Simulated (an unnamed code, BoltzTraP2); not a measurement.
# SiGeC2 (invented, CuAu-ordered zincblende type): band edges against volume, part 3 of 4

Wanted: the band edges of SiGeC2 (invented, CuAu-ordered zincblende type) over a range of volumes. The cell was relaxed beforehand at this level; its volume lies 2.1 % under that of the starting entry.

unnamed code; DFT PBEsol, scalar-relativistic, plane waves, PAW.

So far, gap on the ground-state mesh (eV): step 2 (tighter thresholds) 1.38; step 3 (effective masses) 1.38; step 6 (effective masses, V/V0 1.06) 1.41; step 8 (band mesh and path, V/V0 1.03) 1.40; step 9 (effective masses, V/V0 1.03) 1.40.

**12. Effective masses, V/V0 0.97**

input.yaml reads:

```yaml
crystal:
  lattice:
    - [3.1246255232, 0.0, 0.0]
    - [0.0, 3.1246255232, 0.0]
    - [0.0, 0.0, 4.4065359996]
  atoms:
    - { symbol: Si, position: [0.0, 0.0, 0.0] }
    - { symbol: Ge, position: [0.5, 0.5, 0.5] }
    - { symbol: C, position: [0.0, 0.5, 0.2363533366] }
    - { symbol: C, position: [0.5, 0.0, 0.7636466634] }
kpoints:
  mp_grid: { grid: [8, 8, 6] }
hamiltonian:
  xc: pbesol
scf:
  occupations: { method: gaussian, width: 0.01 }
  n_extra_bands: 10
output:
  eigenvalues: true
  eigenstates:
    kpoints:
      - [-0.5, -0.5, 0.0]
      - [-0.496021603, -0.5, 0.0]
      - [-0.5, -0.496021603, 0.0]
      - [-0.5, -0.5, 0.005610576]
      - [-0.497186849, -0.497186849, 0.0]
      - [-0.497186849, -0.502813151, 0.0]
      - [-0.497186849, -0.5, 0.003967276]
      - [-0.497186849, -0.5, -0.003967276]
      [... 151 more points cut here ...]
checkpoint:
  read: start.run
  write: ck
  compress: false
  write_wavefunctions: false
  write_every: 100000
```

Launch:

```sh
$ dft run input.yaml --threads 4 --pin off --max-ram 8192MiB --backend cpu --events-out ev --progress --plain --runs-dir out
```

Numbers of over 12 decimals in the logs are rounded to 6 here.

The log of the run:

```text
[...]
Crystal: 4 atoms, lattice volume = 43.022 Å³
Basis set: ecut = 420 eV, 855 PW (Γ)
Bands: 23, of which v1, the nominal top of the filled ones, is band 13 counted from 1 (12 counted from 0)
Symmetry: 8 space group operations
[...]
k-points: 60 of 384 (time reversal used)
[...]
--- Band table (eV; the first three rows and the last of 60) ---
  k-point 0: bands = [... 9 lower, 7.2819, 10.5136, 10.8784, 10.8784, 12.6378, 14.5532, 15.9325, 17.7198, ... 6 higher]
  k-point 1: bands = [... 9 lower, 7.4420, 10.0645, 10.4928, 10.4928, 12.7167, 14.8471, 16.4165, 17.2027, ... 6 higher]
  k-point 2: bands = [... 9 lower, 7.9011, 8.8751, 9.6471, 9.6471, 13.3278, 15.5844, 15.9412, 17.2066, ... 6 higher]
  k-point 59: bands = [... 9 lower, 5.5087, 5.8340, 5.8340, 5.8787, 16.1668, 16.1668, 18.6936, 19.9761, ... 6 higher]
[key lines of the parts left out:]
SCF converged after 7 iterations
Free energy (F): -5368.086007 eV
Fermi energy:    11.559452 eV
```

Wall time 3.9 s (4 threads of Arm Neoverse V2, shared host); peak memory 0.38 GiB; 15 s of CPU time.

Principal masses from central differences at 0.008 and 0.03 1/Å; none where several bands meet, where no mass tensor could be fitted or where the gap at the point is too small for a parabola. Band extrema:

| band | point | k1 | k2 | k3 | valleys in the zone | degeneracy | E - E_VBM (eV) | direct gap there (eV) | m1 (m_e) | m2 (m_e) | m3 (m_e) | DOS mass of one valley (m_e) | conductivity mass (m_e) | non-parabolicity (1/eV) |
| --- | --- | --- | --- | --- | --- | --- | --- | --- | --- | --- | --- | --- | --- | --- |
| conduction | M | -0.5 | -0.5 | 0 | 1 | 2 | 1.362 | 4.759 | - | - | - | - | - | - |
| conduction | Γ | 0 | 0 | 0 | 1 | 1 | 1.759 | 1.759 | - | - | - | - | - | - |
| valence | Γ | 0 | 0 | 0 | 1 | 2 | 0 | 1.759 | - | - | - | - | - | - |

At V/V0 = 0.97 the gap is 1.36 eV, from Γ to M, against 1.40 eV (Γ to M) at 1.03.

**13. Another volume, V/V0 0.94**

The next volume of the series.

The cell differs from the one that the last finished run ended in (a 3.125 → 3.092 Å, b 3.125 → 3.092 Å, c 4.407 → 4.362 Å).

input.yaml reads:

```yaml
crystal:
  lattice:
    - [3.0915679534, 0.0, 0.0]
    - [0.0, 3.0915679534, 0.0]
    - [0.0, 0.0, 4.3620616574]
  atoms:
    - { symbol: Si, position: [0.0, 0.0, 0.0] }
    - { symbol: Ge, position: [0.5, 0.5, 0.5] }
    - { symbol: C, position: [0.0, 0.5, 0.2363449549] }
    - { symbol: C, position: [0.5, 0.0, 0.7636550451] }
kpoints:
  mp_grid: { grid: [8, 8, 6] }
hamiltonian:
  xc: pbesol
scf:
  occupations: { method: gaussian, width: 0.02 }
output:
  forces: true
  stress: true
  eigenvalues: true
relax:
  adjacent_minimum: "off"
  f_tol: 0.001
  max_steps: 60
  cell: { stress_tol: 0.02, fix: [volume] }
```

The log of the run:

```text
[...]
Crystal: 4 atoms, lattice volume = 41.692 Å³
Basis set: ecut = 420 eV, 823 PW (Γ), exchange–correlation on 48×48×60 points (8 copies of the dense FFT grid, shifted against one another)
Bands: 17, of which v1, the nominal top of the filled ones, is band 13 counted from 1 (12 counted from 0)
Symmetry: 8 space group operations
[...]
k-points: 60 of 384 (time reversal used)
[...]
--- Relaxed structure (2 steps of the walk, 2 accepted, 1 SCFs on fresh bases) ---
[...]
cell:  # Å, volume = 41.6917 Å³
    - [3.092576, 0.0, 0]
    - [0.0, 3.092576, 0.0]
    - [0, 0.0, 4.359218]
  atoms:
    - { symbol: Si, position: [0, 0.0, 0.0] }
    - { symbol: Ge, position: [0.5, 0.5, 0.5] }
    - { symbol: C, position: [0, 0.5, 0.236350] }
    - { symbol: C, position: [0.5, 0.0, 0.763650] }
[key lines of the parts left out:]
SCF converged after 6 iterations
Free energy (F): -5368.000051 eV
Fermi energy:    12.015434 eV
P = ⅓ Tr σ = 14.2950 GPa (142.950 kbar)
```

The job ended after 3.2 s (4 threads; peak memory 0.39 GiB; 12 s of CPU time).

Little changed from the start: no atom moved by 0.005 Å and no cell edge by 0.1 %.

**14. Bands over the whole zone, V/V0 0.94**

input.yaml reads:

```yaml
crystal:
  lattice:
    - [3.0925761393, 0.0, 0.0]
    - [0.0, 3.0925761393, 0.0]
    - [0.0, 0.0, 4.3592180396]
  atoms:
    - { symbol: Si, position: [0.0, 0.0, 0.0] }
    - { symbol: Ge, position: [0.5, 0.5, 0.5] }
    - { symbol: C, position: [0.0, 0.5, 0.2363497304] }
    - { symbol: C, position: [0.5, 0.0, 0.7636502696] }
kpoints:
  mp_grid: { grid: [8, 8, 6] }
  band_path:
    path:
      - [[0.0, 0.0, 0.0], [0.0, 0.5, 0.0], [0.5, 0.5, 0.0], [0.0, 0.0, 0.0], [0.0, 0.0, 0.5], [0.0, 0.5, 0.5], [0.5, 0.5, 0.5], [0.0, 0.0, 0.5]]
      - [[0.0, 0.5, 0.0], [0.0, 0.5, 0.5]]
      - [[0.5, 0.5, 0.0], [0.5, 0.5, 0.5]]
    npoints: 8
hamiltonian:
  xc: pbesol
scf:
  occupations: { method: gaussian, width: 0.01 }
  n_extra_bands: 10
output:
  eigenvalues: true
  boltztrap: { nscf_kmesh: [14, 14, 10] }
checkpoint:
  read: start.run
  write: ck
  compress: false
  write_wavefunctions: false
  write_every: 100000
```

The log of the run:

```text
[...]
Crystal: 4 atoms, lattice volume = 41.692 Å³
Basis set: ecut = 420 eV, 823 PW (Γ)
Bands: 23, of which v1, the nominal top of the filled ones, is band 13 counted from 1 (12 counted from 0)
Symmetry: 8 space group operations
[...]
k-points: 60 of 384 (time reversal used)
[...]
--- Band table (eV; the first three rows and the last of 60) ---
  k-point 0: bands = [... 9 lower, 7.6554, 10.9550, 11.3445, 11.3445, 13.1110, 15.1185, 16.7113, 18.3731, ... 6 higher]
  k-point 1: bands = [... 9 lower, 7.8194, 10.5265, 10.9488, 10.9488, 13.1950, 15.4058, 17.1755, 17.8592, ... 6 higher]
  k-point 2: bands = [... 9 lower, 8.2916, 9.3544, 10.0808, 10.0808, 13.8295, 16.1491, 16.5434, 17.9474, ... 6 higher]
  k-point 59: bands = [... 9 lower, 5.7977, 6.1486, 6.1486, 6.2022, 16.6858, 16.6858, 19.4789, 20.6985, ... 6 higher]
[key lines of the parts left out:]
SCF converged after 7 iterations
Free energy (F): -5368.000056 eV
Fermi energy:    12.015435 eV
```

Run time: 4.8 s. Hardware: 4 threads; peak memory 0.38 GiB.

**15. Curvature at the band edges, V/V0 0.94**

input.yaml, the sections that differ from step 14:

```yaml
kpoints:
  mp_grid: { grid: [8, 8, 6] }
output:
  eigenvalues: true
  eigenstates:
    kpoints:
      - [-0.5, -0.5, 0.0]
      - [-0.49606241, -0.5, 0.0]
      - [-0.5, -0.49606241, 0.0]
      - [-0.5, -0.5, 0.005550329]
      - [-0.497215703, -0.497215703, 0.0]
      - [-0.497215703, -0.502784297, 0.0]
      - [-0.497215703, -0.5, 0.003924675]
      - [-0.497215703, -0.5, -0.003924675]
      [... 151 more points cut here ...]
# crystal, hamiltonian, scf, checkpoint: as in step 14
```

The log of the run:

```text
[...]
Crystal: 4 atoms, lattice volume = 41.692 Å³
Basis set: ecut = 420 eV, 823 PW (Γ)
Bands: 23, of which v1, the nominal top of the filled ones, is band 13 counted from 1 (12 counted from 0)
Symmetry: 8 space group operations
[...]
k-points: 60 of 384 (time reversal used)
[...]
--- Band table (eV; the first three rows and the last of 60) ---
  k-point 0: bands = [... 9 lower, 7.6554, 10.9550, 11.3445, 11.3445, 13.1110, 15.1185, 16.7113, 18.3731, ... 6 higher]
  k-point 1: bands = [... 9 lower, 7.8194, 10.5265, 10.9488, 10.9488, 13.1950, 15.4058, 17.1755, 17.8592, ... 6 higher]
  k-point 2: bands = [... 9 lower, 8.2916, 9.3544, 10.0808, 10.0808, 13.8295, 16.1491, 16.5434, 17.9474, ... 6 higher]
  k-point 59: bands = [... 9 lower, 5.7977, 6.1486, 6.1486, 6.2022, 16.6858, 16.6858, 19.4789, 20.6985, ... 6 higher]
[key lines of the parts left out:]
SCF converged after 7 iterations
Free energy (F): -5368.000056 eV
Fermi energy:    12.015435 eV
```

It took 3.8 s on 4 threads; peak memory 0.38 GiB.

Principal masses from central differences at 0.008 and 0.03 1/Å; none where several bands meet, where no mass tensor could be fitted or where the gap at the point is too small for a parabola. Band extrema:

| band | point | k1 | k2 | k3 | valleys in the zone | degeneracy | E - E_VBM (eV) | direct gap there (eV) | m1 (m_e) | m2 (m_e) | m3 (m_e) | DOS mass of one valley (m_e) | conductivity mass (m_e) | non-parabolicity (1/eV) |
| --- | --- | --- | --- | --- | --- | --- | --- | --- | --- | --- | --- | --- | --- | --- |
| conduction | M | -0.5 | -0.5 | 0 | 1 | 2 | 1.342 | 4.829 | - | - | - | - | - | - |
| conduction | Γ | 0 | 0 | 0 | 1 | 1 | 1.766 | 1.766 | - | - | - | - | - | - |
| valence | Γ | 0 | 0 | 0 | 1 | 2 | 0 | 1.766 | - | - | - | - | - | - |

At V/V0 = 0.94 the gap is 1.34 eV, from Γ to M, against 1.36 eV (Γ to M) at 0.97.

**16. Another volume, V/V0 0.9**

The next volume of the series.

The cell differs from the one that the last finished run ended in (a 3.093 → 3.047 Å, b 3.093 → 3.047 Å, c 4.359 → 4.299 Å).

input.yaml reads:

```yaml
crystal:
  lattice:
    - [3.0470787757, 0.0, 0.0]
    - [0.0, 3.0470787757, 0.0]
    - [0.0, 0.0, 4.2992894527]
  atoms:
    - { symbol: Si, position: [0.0, 0.0, 0.0] }
    - { symbol: Ge, position: [0.5, 0.5, 0.5] }
    - { symbol: C, position: [0.0, 0.5, 0.2363449549] }
    - { symbol: C, position: [0.5, 0.0, 0.7636550451] }
kpoints:
  mp_grid: { grid: [8, 8, 6] }
hamiltonian:
  xc: pbesol
scf:
  occupations: { method: gaussian, width: 0.02 }
output:
  forces: true
  stress: true
  eigenvalues: true
relax:
  adjacent_minimum: "off"
  f_tol: 0.001
  max_steps: 60
  cell: { stress_tol: 0.02, fix: [volume] }
```

The log of the run:

```text
[...]
Crystal: 4 atoms, lattice volume = 39.918 Å³
Basis set: ecut = 420 eV, 775 PW (Γ), exchange–correlation on 48×48×60 points (8 copies of the dense FFT grid, shifted against one another)
Bands: 17, of which v1, the nominal top of the filled ones, is band 13 counted from 1 (12 counted from 0)
Symmetry: 8 space group operations
[...]
k-points: 60 of 384 (time reversal used)
[...]
--- Relaxed structure (4 steps of the walk, 4 accepted, 1 SCFs on fresh bases) ---
[...]
cell:  # Å, volume = 39.9176 Å³
    - [3.048895, 0.0, 0]
    - [0.0, 3.048895, 0.0]
    - [0, 0.0, 4.294169]
  atoms:
    - { symbol: Si, position: [0, 0.0, 0] }
    - { symbol: Ge, position: [0.500000, 0.500000, 0.5] }
    - { symbol: C, position: [0, 0.500000, 0.236300] }
    - { symbol: C, position: [0.500000, 0.0, 0.763700] }
[key lines of the parts left out:]
SCF converged after 6 iterations
Free energy (F): -5367.776106 eV
Fermi energy:    12.666749 eV
P = ⅓ Tr σ = 26.5623 GPa (265.623 kbar)
```

It took 4.9 s on 4 threads; peak memory 0.39 GiB.

**17. Bands over the whole zone, V/V0 0.9**

input.yaml reads:

```yaml
crystal:
  lattice:
    - [3.0488949756, 0.0, 0.0]
    - [0.0, 3.0488949756, 0.0]
    - [0.0, 0.0, 4.2941688805]
  atoms:
    - { symbol: Si, position: [0.0, 0.0, 0.0] }
    - { symbol: Ge, position: [0.5, 0.5, 0.5] }
    - { symbol: C, position: [0.0, 0.5, 0.2362995304] }
    - { symbol: C, position: [0.5, 0.0, 0.7637004696] }
kpoints:
  mp_grid: { grid: [8, 8, 6] }
  band_path:
    path:
      - [[0.0, 0.0, 0.0], [0.0, 0.5, 0.0], [0.5, 0.5, 0.0], [0.0, 0.0, 0.0], [0.0, 0.0, 0.5], [0.0, 0.5, 0.5], [0.5, 0.5, 0.5], [0.0, 0.0, 0.5]]
      - [[0.0, 0.5, 0.0], [0.0, 0.5, 0.5]]
      - [[0.5, 0.5, 0.0], [0.5, 0.5, 0.5]]
    npoints: 8
hamiltonian:
  xc: pbesol
scf:
  occupations: { method: gaussian, width: 0.01 }
  n_extra_bands: 10
output:
  eigenvalues: true
  boltztrap: { nscf_kmesh: [14, 14, 10] }
checkpoint:
  read: start.run
  write: ck
  compress: false
  write_wavefunctions: false
  write_every: 100000
```

The log of the run:

```text
[...]
Crystal: 4 atoms, lattice volume = 39.918 Å³
Basis set: ecut = 420 eV, 775 PW (Γ)
Bands: 23, of which v1, the nominal top of the filled ones, is band 13 counted from 1 (12 counted from 0)
Symmetry: 8 space group operations
[...]
k-points: 60 of 384 (time reversal used)
[...]
--- Band table (eV; the first three rows and the last of 60) ---
  k-point 0: bands = [... 9 lower, 8.1884, 11.5829, 12.0107, 12.0107, 13.7891, 15.9179, 17.8131, 19.3067, ... 6 higher]
  k-point 1: bands = [... 9 lower, 8.3589, 11.1814, 11.6007, 11.6007, 13.8779, 16.1990, 18.2360, 18.8103, ... 6 higher]
  k-point 2: bands = [... 9 lower, 8.8492, 10.0357, 10.7010, 10.7010, 14.5441, 16.9490, 17.4050, 18.9893, ... 6 higher]
  k-point 59: bands = [... 9 lower, 6.2104, 6.5988, 6.5988, 6.6659, 17.4275, 17.4275, 20.6011, 21.7254, ... 6 higher]
[key lines of the parts left out:]
SCF converged after 7 iterations
Free energy (F): -5367.776110 eV
Fermi energy:    12.666750 eV
```

It took 4.7 s on 4 threads; peak memory 0.38 GiB; 18 s of CPU time.

**18. Curvature at the band edges, V/V0 0.9**

input.yaml, the sections that differ from step 17:

```yaml
kpoints:
  mp_grid: { grid: [8, 8, 6] }
output:
  eigenvalues: true
  eigenstates:
    kpoints:
      - [-0.5, -0.5, 0.0]
      - [-0.496118026, -0.5, 0.0]
      - [-0.5, -0.496118026, 0.0]
      - [-0.5, -0.5, 0.005467506]
      - [-0.49725503, -0.49725503, 0.0]
      - [-0.49725503, -0.50274497, 0.0]
      - [-0.49725503, -0.5, 0.00386611]
      - [-0.49725503, -0.5, -0.00386611]
      [... 151 more points cut here ...]
# crystal, hamiltonian, scf, checkpoint: as in step 17
```

The log of the run:

```text
[...]
Crystal: 4 atoms, lattice volume = 39.918 Å³
Basis set: ecut = 420 eV, 775 PW (Γ)
Bands: 23, of which v1, the nominal top of the filled ones, is band 13 counted from 1 (12 counted from 0)
Symmetry: 8 space group operations
[...]
k-points: 60 of 384 (time reversal used)
[...]
--- Band table (eV; the first three rows and the last of 60) ---
  k-point 0: bands = [... 9 lower, 8.1884, 11.5829, 12.0107, 12.0107, 13.7891, 15.9179, 17.8131, 19.3067, ... 6 higher]
  k-point 1: bands = [... 9 lower, 8.3589, 11.1814, 11.6007, 11.6007, 13.8779, 16.1990, 18.2360, 18.8103, ... 6 higher]
  k-point 2: bands = [... 9 lower, 8.8492, 10.0357, 10.7010, 10.7010, 14.5441, 16.9490, 17.4050, 18.9893, ... 6 higher]
  k-point 59: bands = [... 9 lower, 6.2104, 6.5988, 6.5988, 6.6659, 17.4275, 17.4275, 20.6011, 21.7254, ... 6 higher]
[key lines of the parts left out:]
SCF converged after 7 iterations
Free energy (F): -5367.776110 eV
Fermi energy:    12.666750 eV
```

Elapsed: 3.7 s, on 4 threads; peak memory 0.38 GiB; 14 s of CPU time.

At V/V0 = 0.9 the gap is 1.31 eV, from Γ to M, against 1.34 eV (Γ to M) at 0.94.

**19. Another volume, V/V0 0.85**

The next volume of the series.

The cell differs from the one that the last finished run ended in (a 3.049 → 2.990 Å, b 3.049 → 2.990 Å, c 4.294 → 4.218 Å).

input.yaml reads:

```yaml
crystal:
  lattice:
    - [2.9895729424, 0.0, 0.0]
    - [0.0, 2.9895729424, 0.0]
    - [0.0, 0.0, 4.2181513396]
  atoms:
    - { symbol: Si, position: [0.0, 0.0, 0.0] }
    - { symbol: Ge, position: [0.5, 0.5, 0.5] }
    - { symbol: C, position: [0.0, 0.5, 0.2363449549] }
    - { symbol: C, position: [0.5, 0.0, 0.7636550451] }
kpoints:
  mp_grid: { grid: [8, 8, 6] }
hamiltonian:
  xc: pbesol
scf:
  occupations: { method: gaussian, width: 0.02 }
output:
  forces: true
  stress: true
  eigenvalues: true
relax:
  adjacent_minimum: "off"
  f_tol: 0.001
  max_steps: 60
  cell: { stress_tol: 0.02, fix: [volume] }
```

The log of the run:

```text
[...]
Crystal: 4 atoms, lattice volume = 37.700 Å³
Basis set: ecut = 420 eV, 699 PW (Γ), exchange–correlation on 40×40×60 points (8 copies of the dense FFT grid, shifted against one another)
Bands: 17, of which v1, the nominal top of the filled ones, is band 13 counted from 1 (12 counted from 0)
Symmetry: 8 space group operations
[...]
k-points: 60 of 384 (time reversal used)
[...]
--- Relaxed structure (4 steps of the walk, 4 accepted, 1 SCFs on fresh bases) ---
[...]
cell:  # Å, volume = 37.6999 Å³
    - [2.992784, 0.0, 0]
    - [0.0, 2.992784, 0.0]
    - [0, 0.0, 4.209104]
  atoms:
    - { symbol: Si, position: [0, 0.0, 0] }
    - { symbol: Ge, position: [0.500000, 0.500000, 0.500000] }
    - { symbol: C, position: [0, 0.500000, 0.236179] }
    - { symbol: C, position: [0.500000, 0.0, 0.763821] }
[key lines of the parts left out:]
SCF converged after 5 iterations
Free energy (F): -5367.280390 eV
Fermi energy:    13.560185 eV
P = ⅓ Tr σ = 45.8887 GPa (458.887 kbar)
```

Run time: 4.5 s. Hardware: 4 threads; peak memory 0.39 GiB.

[end of part 3 of 4]

[Launcher and loader lines and one remark on files are left out of these logs.]

[Logs are printed without paths, hosts, clocks, repeated set-up lines and the standing remarks that a program may print on its own settings, such as how far it seeks lower states.]

[Hosts, paths, dates, database ids (printed as entryN), source tags and the programs' standing remarks are cut or masked in the printed files.]
